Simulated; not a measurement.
Entries from a set of simulations; values are calculated unless marked as measured.

**I(V) of Cu(110) / 5.25 Å vacuum / Cu(110)**

The cell holds 38 atoms: 38 Cu. Its edges and angles: a = 2.556 Å, b = 3.615 Å, c = 65.261 Å, α = 90.0°, β = 90.0°, γ = 90.0°. It derives from Cu. Regions: left lead, 19 atoms (19 Cu); right lead, 19 atoms (19 Cu). Vacuum lies along c.

```yaml
method: plane-wave DFT, PBE, PAW files; density and current solved under bias between two reservoirs (Landauer), atoms on ideal sites; PAW set soft_1 (and 1 further level or step)
program: unnamed code
settings_of_one_run: cutoff 420 eV, 8×5×1 k-mesh, Fermi-Dirac occupations, smearing width 0.1 eV, left face Cu(110), right face Cu(110), gap 5.25 A, plane to plane, PAW set soft 1
cost: 2 runs, 64 min in all on 4 threads of Arm Neoverse V2, shared host (the runs of this entry)
notes: The program’s warnings: xc potential rough in thin density. On every other k-point the current differs by up to 3.8 % (at 0.6 V), a sign, though no proof, that the mesh serves.
conductance_at_0_v: 2.4e13 S/m²
current_density_at_0p3_v: 6.94e12 A/m²
current_density_at_0p6_v: 1.44e13 A/m²
current_density_at_1_v: 2.42e13 A/m²
current_density_at_1p5_v: 3.68e13 A/m²
current_density_at_2_v: 5.03e13 A/m²
voltage_drop_at_2_v: 1.97 V
```

The junction passes 5.0e13 A/m² at 2 V and has a conductance of 2.4e13 S/m² at 0 V. With 0.029 G0 per surface cell the junction is in the tunnelling regime.

[Logs are printed without paths, hosts, clocks, repeated set-up lines and the standing remarks that a program may print on its own settings, such as how far it seeks lower states.]

[Hosts, paths, dates, database ids (printed as entryN), source tags and the programs' standing remarks are cut or masked in the printed files.]
